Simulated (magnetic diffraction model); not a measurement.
# Which magnetic order? Sr3Yb4H14

Space group P-62m (no. 189), a = 6.6180 Å, c = 7.2680 Å.

| site | atom | x | y | z |
| --- | --- | --- | --- | --- |
| 2d | Yb | 1/3 | 2/3 | 1/2 |
| 2e | Yb | 0 | 0 | 0.2694 |
| 3f | Sr | 0 | 0.5655 | 0 |
| 2c | H | 1/3 | 2/3 | 0 |
| 3f | H | 0 | 0.2461 | 0 |
| 3g | H | 0 | 0.2629 | 1/2 |
| 6i | H | 0 | 0.6064 | 0.2781 |

This is a made-up structure (elements placed in a structure type, unrelaxed), so the numbers test the method and describe no known phase.

Only Yb is taken to order (form factors of Yb3+); orders and moment sizes are assumed, and not adapted to the symmetry. Radiation: neutrons of λ = 2.41 Å, 3° to 65°; isotropic B of 0.15 Å² (Yb), 0.21 Å² (Sr) and 0.29 Å² (H). The intensities are simulated: I ∝ L Σ (|F_N|² + |F_M⊥|²) for unpolarised neutrons, with F_M = 2.695 fm/μB × Σ f(s) S exp(2πi Q·r) exp(−B s²) at Q = H ± k (one set where k and −k are equivalent), only the part normal to Q counting and L = 1/(sin²θ cos θ). For collinear order S is the moment m, which repeats by lattice and centring translations R with the sign exp(−2πi k·R). Form factors are spin-only for 3d ions and dipole or tabulated for f ions, scattering lengths are Sears's of 1992, and absorption is left out. A label names one of the reflections at its angle. The strongest nuclear line in the range is 100, and lines under 0.2 are left out.

Above the ordering temperature:

| 2θ (°) | index | I |
| --- | --- | --- |
| 19.09 | (0 0 1) | 3.8 |
| 24.27 | (1 0 0) | 3.8 |
| 31.06 | (1 0 1) | 2.8 |
| 38.73 | (0 0 2) | 1.6 |
| 42.71 | (1 1 0) | 65.0 |
| 46.24 | (1 0 2) | 100.0 |
| 47.17 | (1 1 1) | 89.0 |
| 49.73 | (2 0 0) | 15.2 |
| 53.74 | (2 0 1) | 31.5 |
| 59.01 | (1 1 2) | 53.7 |
| 59.65 | (0 0 3) | 0.8 |

Below it (cell unchanged):

| 2θ (°) | I |
| --- | --- |
| 15.39 | 43.8 |
| 19.09 | 3.8 |
| 23.08 | 5.5 |
| 24.27 | 3.8 |
| 31.06 | 2.8 |
| 31.33 | 5.8 |
| 33.74 | 17.6 |
| 35.90 | 1.2 |
| 38.06 | 3.6 |
| 38.73 | 1.6 |
| 42.71 | 65.0 |
| 43.81 | 7.0 |
| 45.66 | 7.0 |
| 46.24 | 100.0 |
| 47.17 | 89.0 |
| 47.36 | 1.1 |
| 49.73 | 15.2 |
| 50.63 | 2.8 |
| 53.74 | 31.5 |
| 53.84 | 1.2 |
| 53.91 | 3.8 |
| 55.51 | 7.5 |
| 58.53 | 2.3 |
| 59.01 | 53.7 |
| 59.65 | 0.8 |
| 59.89 | 4.6 |
| 62.77 | 1.2 |
| 62.85 | 4.3 |
| 64.30 | 3.0 |

**Question.** Check that the new lines index with k = (0 1/2 1/2), then choose among these models:
A. collinear moments along [101], 3.7 μB on Yb; signs + at (1/3, 2/3, 1/2), + at (2/3, 1/3, 1/2), + at (0, 0, 0.2694), + at (0, 0, 0.7306)
B. collinear moments along [101], 3.7 μB on Yb; signs + at (1/3, 2/3, 1/2), − at (2/3, 1/3, 1/2), − at (0, 0, 0.2694), − at (0, 0, 0.7306)
C. collinear moments along [120], 3.7 μB on Yb; signs + at (1/3, 2/3, 1/2), − at (2/3, 1/3, 1/2), − at (0, 0, 0.2694), − at (0, 0, 0.7306)
D. collinear moments along [120], 3.7 μB on Yb; signs + at (1/3, 2/3, 1/2), + at (2/3, 1/3, 1/2), + at (0, 0, 0.2694), + at (0, 0, 0.7306)

The new lines index as (0 1/2 1/2) at 15.39°, (1 -1/2 1/2) at 23.08°, (0 1/2 3/2) at 31.33° and (1 1/2 1/2) at 33.74°, that is as H ± k with k = (0 1/2 1/2), one of 3 inequivalent arms of its star (k and −k counted as one), which a powder can't tell apart. Half indices mean that the moments reverse under translations with k·R a half-integer, and the magnetic cell has twice the primitive volume.

Magnetic intensity, observed (below minus above) and for each model:

| 2θ (°) | index | observed | A | B | C | D |
| --- | --- | --- | --- | --- | --- | --- |
| 15.39 | (0 1/2 1/2) | 43.8 | 43.8 | 52.1 | 25.3 | 21.2 |
| 23.08 | (1 -1/2 1/2) | 5.5 | 5.5 | 0.6 | 1.2 | 10.5 |
| 31.33 | (0 1/2 3/2) | 5.8 | 5.8 | <0.2 | <0.2 | 9.1 |
| 33.74 | (1 1/2 1/2) | 17.6 | 17.6 | 20.9 | 12.8 | 10.7 |
| 35.90 | (1 -1/2 3/2) | 1.2 | 1.2 | 9.1 | 18.6 | 2.4 |
| 43.81 | (1 1/2 3/2) | 7.0 | 7.0 | <0.2 | <0.2 | 7.4 |
| 47.36 | (0 3/2 3/2) | 1.1 | 1.1 | 8.3 | 4.0 | 0.5 |
| 53.84 | (1 -1/2 5/2) | 1.2 | 1.2 | 5.5 | 11.8 | 2.6 |

Model A matches.

The structure used: k = (0 1/2 1/2), collinear moments along [101], 3.7 μB on Yb; signs + at (1/3, 2/3, 1/2), + at (2/3, 1/3, 1/2), + at (0, 0, 0.2694), + at (0, 0, 0.7306).
